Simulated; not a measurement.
# Ir(100) / 4.5 Å vacuum / Pd(100) under bias, part 2 of 2

How does Ir(100) / 4.5 Å vacuum / Pd(100) conduct as the bias rises, and where does the voltage fall?

unnamed code; plane-wave DFT, LDA, PAW files; density and current solved under bias between two reservoirs (Landauer), atoms on ideal sites; PAW set soft_1 (the session's first sound run).

So far. Step 2 (Under bias): The biased cycles converged, and the potential of a lead differs from one period to the next by at most 60 meV, more than the few hundredths of an eV wanted.

### Step 4. The same junction, with changed settings

The run is repeated with changed settings as a check of sensitivity.

This step: plane-wave DFT, LDA, PAW files; density and current solved under bias between two reservoirs (Landauer), atoms on ideal sites; changed: output.current_voltage.fermi_cutoff = 24, output.current_voltage.temperature = 1000.0; PAW set soft_1.

The input, input.yaml:

```yaml
crystal:
  lattice:
    - [2.7148657757, 0.0, 0.0]
    - [0.0, 2.7148657757, 0.0]
    - [0.0, 0.0, 65.4919609702]
  atoms:
    - { symbol: Ir, position: [0.0, 0.0, 0.1068833472] }
    - { symbol: Ir, position: [0.5, 0.5, 0.1361953417] }
    - { symbol: Ir, position: [0.0, 0.0, 0.1655073362] }
    - { symbol: Ir, position: [0.5, 0.5, 0.1948193307] }
    - { symbol: Ir, position: [0.0, 0.0, 0.2241313252] }
    - { symbol: Ir, position: [0.5, 0.5, 0.2534433197] }
    - { symbol: Ir, position: [0.0, 0.0, 0.2827553142] }
    - { symbol: Ir, position: [0.5, 0.5, 0.3120673087] }
    - { symbol: Ir, position: [0.0, 0.0, 0.3413793032] }
    - { symbol: Ir, position: [0.5, 0.5, 0.3706912977] }
    - { symbol: Ir, position: [0.0, 0.0, 0.4000032922] }
    - { symbol: Ir, position: [0.5, 0.5, 0.4293152867] }
    - { symbol: Ir, position: [0.0, 0.0, 0.4586272812] }
    - { symbol: Pd, position: [0.0, 0.0, 0.5273380044] }
    - { symbol: Pd, position: [0.5, 0.5, 0.5578195584] }
    - { symbol: Pd, position: [0.0, 0.0, 0.5883011124] }
    - { symbol: Pd, position: [0.5, 0.5, 0.6187826665] }
    - { symbol: Pd, position: [0.0, 0.0, 0.6492642205] }
    - { symbol: Pd, position: [0.5, 0.5, 0.6797457746] }
    - { symbol: Pd, position: [0.0, 0.0, 0.7102273286] }
    - { symbol: Pd, position: [0.5, 0.5, 0.7407088826] }
    - { symbol: Pd, position: [0.0, 0.0, 0.7711904367] }
    - { symbol: Pd, position: [0.5, 0.5, 0.8016719907] }
    - { symbol: Pd, position: [0.0, 0.0, 0.8321535448] }
    - { symbol: Pd, position: [0.5, 0.5, 0.8626350988] }
    - { symbol: Pd, position: [0.0, 0.0, 0.8931166528] }
kpoints:
  mp_grid: { grid: [7, 7, 1] }
hamiltonian:
  xc: lda
  pseudopotentials: { kind: paw, paw: { folder: soft_1 }, xc_functional: pbe }
scf:
  occupations: { method: fermi_dirac, width: 0.1 }
  max_iter: 80
output:
  current_voltage:
    leads: [[5, 7], [18, 20]]
    bias: [0.5, -0.5, 1.0, -1.0]
    kmesh: [16, 16]
    de: 0.036
    electrode_ends: [12, 13]
    fermi_cutoff: 24
    temperature: 1000.0
  write_potential: true
  write_density: true
  volumetric_format: npy
```

The run is started by

```console
> dft run input.yaml --threads 4 --pin off --max-ram 15360MiB --backend cpu --events-out ev --progress --plain --runs-dir out
```

Numbers of over 12 decimals in the logs are rounded to 6 here.

What it wrote:

```text
[...]
Crystal: 26 atoms, lattice volume = 482.708 Å³
Basis set: ecut = 420 eV, 9623 PW (Γ)
Bands: 273, of which v1, the nominal top of the filled ones, is band 228 counted from 1 (227 counted from 0)
Symmetry: 8 space group operations
[...]
k-points: 10 of 49
[...]
SCF iter   1: F=—  HF=-240703.609678 eV  |F-HF|=—  |Δ(HF+E_count)|=         —  Δρ=2.98e-1  dr2=6.91e4  ethr=3.10e-3  ⟨swp⟩=6.8  Hψ=10757  notcnv=0  defer=54
[...]
SCF iter  16: F=-240614.880334 eV  HF=-240614.880334 eV  |F-HF|=5.69e-8  |Δ(HF+E_count)|=   3.26e-9  Δρ=1.64e-6  dr2=5.97e-8  ethr=2.20e-11  ⟨swp⟩=12.8  Hψ=9757  notcnv=0
SCF 1 converged in 16 iterations: F = -240614.880334 eV  dr2 = 5.97e-8
[...]
bias +0 V, iteration  1: dr2 5.62e-1 eV, mean Fermi level 16.0767 eV
bias +0 V, iteration  2: dr2 1.38e-2 eV, mean Fermi level 16.0764 eV
bias +0 V, iteration  3: dr2 4.79e-3 eV, mean Fermi level 16.0789 eV
bias +0 V, iteration  4: dr2 9.22e-4 eV, mean Fermi level 16.0772 eV
bias +0 V, iteration  5: dr2 2.00e-4 eV, mean Fermi level 16.0779 eV
bias +0 V, iteration  6: dr2 4.00e-5 eV, mean Fermi level 16.0780 eV
bias +0 V, iteration  7: dr2 7.84e-6 eV, mean Fermi level 16.0780 eV
bias +0 V, iteration  8: dr2 3.14e-6 eV, mean Fermi level 16.0780 eV
bias +0 V, iteration  9: dr2 2.48e-7 eV, mean Fermi level 16.0780 eV
bias +0 V, iteration 10: dr2 6.90e-8 eV, mean Fermi level 16.0780 eV
bias +0.5 V, iteration  1: dr2 1.56e3 eV, mean Fermi level 16.1809 eV
bias +0.5 V, iteration  2: dr2 4.35e1 eV, mean Fermi level 16.1117 eV
bias +0.5 V, iteration  3: dr2 1.97e0 eV, mean Fermi level 16.0913 eV
bias +0.5 V, iteration  4: dr2 6.89e-2 eV, mean Fermi level 16.0888 eV
bias +0.5 V, iteration  5: dr2 2.47e-4 eV, mean Fermi level 16.0875 eV
bias +0.5 V, iteration  6: dr2 3.23e-4 eV, mean Fermi level 16.0874 eV
bias +0.5 V, iteration  7: dr2 3.48e-4 eV, mean Fermi level 16.0886 eV
bias +0.5 V, iteration  8: dr2 1.01e-5 eV, mean Fermi level 16.0877 eV
bias +0.5 V, iteration  9: dr2 5.40e-6 eV, mean Fermi level 16.0878 eV
bias +0.5 V, iteration 10: dr2 2.17e-7 eV, mean Fermi level 16.0877 eV
bias +0.5 V, iteration 11: dr2 1.17e-7 eV, mean Fermi level 16.0877 eV
bias +0.5 V, iteration 12: dr2 1.76e-8 eV, mean Fermi level 16.0877 eV
bias -0.5 V, iteration  1: dr2 6.05e-1 eV, mean Fermi level 16.0719 eV
bias -0.5 V, iteration  2: dr2 1.15e-1 eV, mean Fermi level 16.0736 eV
bias -0.5 V, iteration  3: dr2 1.13e-2 eV, mean Fermi level 16.0726 eV
bias -0.5 V, iteration  4: dr2 6.74e-4 eV, mean Fermi level 16.0732 eV
bias -0.5 V, iteration  5: dr2 1.18e-4 eV, mean Fermi level 16.0732 eV
bias -0.5 V, iteration  6: dr2 6.34e-5 eV, mean Fermi level 16.0731 eV
bias -0.5 V, iteration  7: dr2 2.32e-6 eV, mean Fermi level 16.0731 eV
bias -0.5 V, iteration  8: dr2 5.59e-7 eV, mean Fermi level 16.0732 eV
bias -0.5 V, iteration  9: dr2 1.78e-7 eV, mean Fermi level 16.0732 eV
bias -0.5 V, iteration 10: dr2 3.31e-8 eV, mean Fermi level 16.0732 eV
bias +1 V, iteration  1: dr2 2.84e0 eV, mean Fermi level 16.0991 eV
bias +1 V, iteration  2: dr2 4.60e0 eV, mean Fermi level 16.0971 eV
bias +1 V, iteration  3: dr2 2.69e0 eV, mean Fermi level 16.0990 eV
bias +1 V, iteration  4: dr2 6.38e-1 eV, mean Fermi level 16.1002 eV
bias +1 V, iteration  5: dr2 9.03e-2 eV, mean Fermi level 16.1001 eV
bias +1 V, iteration  6: dr2 1.15e-2 eV, mean Fermi level 16.0993 eV
bias +1 V, iteration  7: dr2 5.46e-3 eV, mean Fermi level 16.0987 eV
bias +1 V, iteration  8: dr2 3.23e-3 eV, mean Fermi level 16.0988 eV
[...]
bias +1 V, iteration 16: dr2 4.11e-8 eV, mean Fermi level 16.0988 eV
bias -1 V, iteration  1: dr2 4.98e0 eV, mean Fermi level 16.0683 eV
bias -1 V, iteration  2: dr2 2.15e0 eV, mean Fermi level 16.0708 eV
bias -1 V, iteration  3: dr2 3.77e-1 eV, mean Fermi level 16.0685 eV
bias -1 V, iteration  4: dr2 3.61e-2 eV, mean Fermi level 16.0699 eV
bias -1 V, iteration  5: dr2 3.23e-3 eV, mean Fermi level 16.0701 eV
bias -1 V, iteration  6: dr2 3.28e-4 eV, mean Fermi level 16.0699 eV
bias -1 V, iteration  7: dr2 8.59e-5 eV, mean Fermi level 16.0700 eV
bias -1 V, iteration  8: dr2 2.47e-5 eV, mean Fermi level 16.0702 eV
bias -1 V, iteration  9: dr2 7.13e-6 eV, mean Fermi level 16.0702 eV
bias -1 V, iteration 10: dr2 2.83e-7 eV, mean Fermi level 16.0701 eV
bias -1 V, iteration 11: dr2 3.10e-8 eV, mean Fermi level 16.0701 eV
transmission: 203 of 2025 steps passed
transmission: 405 of 2025 steps passed
[...]
transmission: 2025 of 2025 steps passed
[...]
SCF converged after 16 iterations
Free energy (F): -240614.880334 eV
[...]
Internal energy: -240613.678526 eV  (E = F + TS)
E sigma→0 (E₀):  -240614.279430 eV
Entropy (-TS):   -1.201807 eV (-46.223 meV/atom)
Fermi energy:    16.074143 eV
[...]
--- Band table (eV; the first three rows and the last of 10) ---
  k-point 0: bands = [... 224 lower, 15.7087, 15.7434, 15.7434, 15.7770, 15.8083, 15.9093, 15.9835, 15.9938, ... 41 higher]
  k-point 1: bands = [... 224 lower, 15.3798, 15.4693, 15.5565, 15.5722, 15.6528, 15.6973, 15.7068, 15.7170, ... 41 higher]
  k-point 2: bands = [... 224 lower, 15.5530, 15.6025, 15.6403, 15.6559, 15.6568, 15.6934, 15.8224, 15.8457, ... 41 higher]
  k-point 9: bands = [... 224 lower, 17.0566, 17.0576, 17.0651, 17.0732, 17.0919, 17.1267, 17.2115, 17.3210, ... 41 higher]
--- Current–voltage curve ---
[...]
electrodes : end at 30.04 and 34.54 Å
  density    : 310 bands, filled at a thermal energy of 1.000e-1 eV; current at 1000 K
[...]
-0.5    -7.6398e-6          -6.5576e-6           -7.6382e-6       9.3576e-8     -0.464          -8.14e-3           50.9   10
[...]
-1    -1.4312e-5          -1.3298e-5           -1.4297e-5       1.2259e-7     -0.923          -1.60e-2           60.2   11
  At 0 V the conductance is 1.2928e-5 S, 1.7540e14 S/m².
```

Run time: 54 min. Hardware: 4 threads of Arm Neoverse V1, shared host; peak memory 3.5 GiB.

This step gave:

* conductance at 0 V: 1.75e14 S/m²
* conductance at 0 V per cell: 0.1669 G₀
* current at 0.5 V: 6.07e-6 A
* current at -0.5 V: -7.64e-6 A
* current at 1 V: 1.22e-5 A
* current at -1 V: -1.43e-5 A
* I/V at the lowest positive bias, per cell: 0.1567 G₀

Cell area 7.370 Å². Current through one cell, I against bias:

| bias (V) | current through one cell, I (μA) |
| --- | --- |
| -1.000 | -14.3 |
| -0.500 | -7.64 |
| 0.000 | 0 |
| 0.500 | 6.07 |
| 1.000 | 12.2 |

Curves for up to five of the biases; the window between the two Fermi levels is ±V/2. The transmission per spin, zone mean by energy, zero at the mean Fermi level; read off at these points:

| energy (eV) | 0 V | 0.5 V | -0.5 V | 1 V | -1 V |
| --- | --- | --- | --- | --- | --- |
| -2.40 | - | - | - | 0.0141 | 0.0126 |
| -2.20 | - | 0.0651 | 0.0347 | 0.0274 | 0.0287 |
| -2.00 | 0.0334 | 0.0563 | 0.0390 | 0.0739 | 0.0354 |
| -1.80 | 0.0506 | 0.0722 | 0.0490 | 0.0285 | 0.0429 |
| -1.76 | 0.0595 | 0.136 | 0.0416 | 0.0445 | 0.0420 |
| -1.60 | 0.104 | 0.0886 | 0.0602 | 0.0944 | 0.0651 |
| -1.40 | 0.0939 | 0.108 | 0.112 | 0.107 | 0.0799 |
| -1.20 | 0.153 | 0.157 | 0.147 | 0.141 | 0.118 |
| -1.12 | 0.191 | 0.146 | 0.123 | 0.138 | 0.119 |
| -1.00 | 0.196 | 0.165 | 0.137 | 0.147 | 0.127 |
| -0.86 | 0.218 | 0.163 | 0.160 | 0.154 | 0.148 |
| -0.80 | 0.214 | 0.199 | 0.162 | 0.170 | 0.128 |
| -0.68 | 0.232 | 0.198 | 0.189 | 0.183 | 0.155 |
| -0.60 | 0.214 | 0.202 | 0.212 | 0.180 | 0.164 |
| -0.54 | 0.216 | 0.221 | 0.245 | 0.226 | 0.193 |
| -0.50 | 0.229 | 0.220 | 0.228 | 0.191 | 0.195 |
| -0.40 | 0.227 | 0.185 | 0.271 | 0.171 | 0.182 |
| -0.36 | 0.252 | 0.173 | 0.251 | 0.182 | 0.190 |
| -0.20 | 0.198 | 0.161 | 0.208 | 0.149 | 0.201 |
| 0.00 | 0.152 | 0.158 | 0.200 | 0.149 | 0.177 |
| 0.20 | 0.146 | 0.129 | 0.168 | 0.153 | 0.194 |
| 0.40 | 0.140 | 0.144 | 0.137 | 0.136 | 0.150 |
| 0.60 | 0.141 | 0.150 | 0.120 | 0.151 | 0.129 |
| 0.80 | 0.126 | 0.147 | 0.130 | 0.144 | 0.127 |
| 1.00 | 0.134 | 0.135 | 0.132 | 0.153 | 0.131 |
| 1.20 | 0.141 | 0.139 | 0.138 | 0.145 | 0.136 |
| 1.40 | 0.146 | 0.149 | 0.146 | 0.153 | 0.140 |
| 1.60 | 0.154 | 0.158 | 0.153 | 0.161 | 0.150 |
| 1.80 | 0.164 | 0.165 | 0.167 | 0.172 | 0.164 |
| 2.00 | 0.181 | 0.179 | 0.181 | 0.183 | 0.182 |
| 2.20 | - | 0.195 | 0.197 | 0.194 | 0.199 |
| 2.40 | - | - | - | 0.213 | 0.217 |

Table of open channels of the leads at 0 V, zone mean by energy, zero at the Fermi level:

| energy (eV) | channels left | channels right |
| --- | --- | --- |
| -2.09 | 1.84 | 2.24 |
| -1.98 | 2.07 | 2.16 |
| -1.87 | 2.10 | 2.23 |
| -1.76 | 2.19 | 2.18 |
| -1.62 | 2.14 | 2.45 |
| -1.51 | 1.92 | 2.41 |
| -1.40 | 1.86 | 2.30 |
| -1.30 | 1.92 | 2.01 |
| -1.19 | 1.88 | 2.14 |
| -1.08 | 1.78 | 2.25 |
| -0.97 | 1.89 | 2.14 |
| -0.86 | 1.91 | 2.22 |
| -0.72 | 1.78 | 1.88 |
| -0.61 | 1.67 | 2.07 |
| -0.50 | 1.75 | 2.17 |
| -0.40 | 1.69 | 2.33 |
| -0.29 | 1.77 | 2.27 |
| -0.18 | 1.98 | 2.19 |
| -0.07 | 2.14 | 1.75 |
| 0.00 | 2.06 | 1.50 |
| 0.07 | 2.12 | 1.00 |
| 0.18 | 2.02 | 0.777 |
| 0.29 | 1.98 | 0.660 |
| 0.40 | 2.12 | 0.676 |
| 0.50 | 2.22 | 0.676 |
| 0.61 | 2.38 | 0.676 |
| 0.72 | 2.56 | 0.676 |
| 0.86 | 2.09 | 0.762 |
| 0.97 | 1.72 | 0.770 |
| 1.08 | 1.47 | 0.770 |
| 1.19 | 1.19 | 0.770 |
| 1.30 | 1.18 | 0.785 |
| 1.40 | 1.02 | 0.785 |
| 1.51 | 0.910 | 0.848 |
| 1.62 | 1.00 | 0.848 |
| 1.76 | 1.01 | 0.879 |
| 1.87 | 0.930 | 0.879 |
| 1.98 | 0.930 | 0.910 |
| 2.09 | 0.930 | 0.879 |

The Hartree potential energy less that at 0 V, planar mean by z:

| z (Å) | 0.5 V (eV) | -0.5 V (eV) | 1 V (eV) | -1 V (eV) |
| --- | --- | --- | --- | --- |
| 2.5 | 0.126 | -0.124 | 0.257 | -0.241 |
| 5.0 | 0.235 | -0.232 | 0.475 | -0.461 |
| 7.5 | 0.259 | -0.254 | 0.521 | -0.506 |
| 10.0 | 0.259 | -0.253 | 0.520 | -0.505 |
| 12.5 | 0.258 | -0.251 | 0.518 | -0.501 |
| 15.0 | 0.254 | -0.246 | 0.509 | -0.490 |
| 17.5 | 0.247 | -0.238 | 0.494 | -0.474 |
| 20.0 | 0.239 | -0.234 | 0.476 | -0.465 |
| 22.5 | 0.227 | -0.234 | 0.443 | -0.469 |
| 25.0 | 0.217 | -0.227 | 0.433 | -0.454 |
| 27.5 | 0.199 | -0.219 | 0.399 | -0.447 |
| 30.0 | 0.204 | -0.222 | 0.409 | -0.460 |
| 32.5 | -0.0326 | 0.0201 | -0.0938 | 0.0215 |
| 35.0 | -0.225 | 0.223 | -0.457 | 0.440 |
| 37.5 | -0.227 | 0.227 | -0.454 | 0.452 |
| 40.0 | -0.231 | 0.232 | -0.462 | 0.462 |
| 42.5 | -0.233 | 0.234 | -0.466 | 0.465 |
| 45.0 | -0.232 | 0.232 | -0.463 | 0.463 |
| 47.5 | -0.230 | 0.232 | -0.458 | 0.467 |
| 50.0 | -0.234 | 0.239 | -0.468 | 0.480 |
| 52.5 | -0.238 | 0.243 | -0.475 | 0.489 |
| 55.0 | -0.240 | 0.244 | -0.478 | 0.491 |
| 57.5 | -0.240 | 0.244 | -0.478 | 0.491 |
| 60.0 | -0.229 | 0.233 | -0.455 | 0.470 |
| 62.5 | -0.126 | 0.129 | -0.244 | 0.263 |
| 65.0 | -0.0112 | 0.0137 | -0.0159 | 0.0334 |

With the changed settings the conductance at 0 V moves by 6.8 % from the earlier run's 1.6e14 S/m².

### Step 5. Summary of results

```json
{
 "conductance at 0 V": "1.6e14 S/m²",
 "current density at -1 V": "-1.96e14 A/m²",
 "current density at -0.5 V": "-1.04e14 A/m²",
 "current density at 0.5 V": "8.14e13 A/m²",
 "current density at 1 V": "1.65e14 A/m²",
 "voltage drop at 1 V": "0.917 V"
}
```

In words: The junction passes 1.6e14 A/m² at 1 V and has a conductance of 1.6e14 S/m² at 0 V. With 0.16 G0 per surface cell the junction lies between tunnelling and contact. 91.7 % of the bias falls between the cuts in the two leads at 1 V, the rest at the reservoirs. From 0.5 to 1 V in size, I/V changes by a factor of 1.0 on the positive branch (near linear) and 0.94 on the negative one (near linear). At ±1 V the current is 1.2 times larger when the upper lead has the higher Fermi level, and the half mesh gives the same sense (1.1). The leads' potential fails to repeat by up to 60 meV, more than the few hundredths of an eV wanted. On every other k-point the current differs by up to 16 % (at -0.5 V), so the mesh isn't converged. Spin-orbit coupling is left out, which matters for Ir. Pd(100) is compressed by 1.3 % in plane to fit Ir(100), at its own atomic volume.

[Logs are printed without paths, hosts, clocks, repeated set-up lines and the standing remarks that a program may print on its own settings, such as how far it seeks lower states.]

[Hosts, paths, dates, database ids (printed as entryN), source tags and the programs' standing remarks are cut or masked in the printed files.]
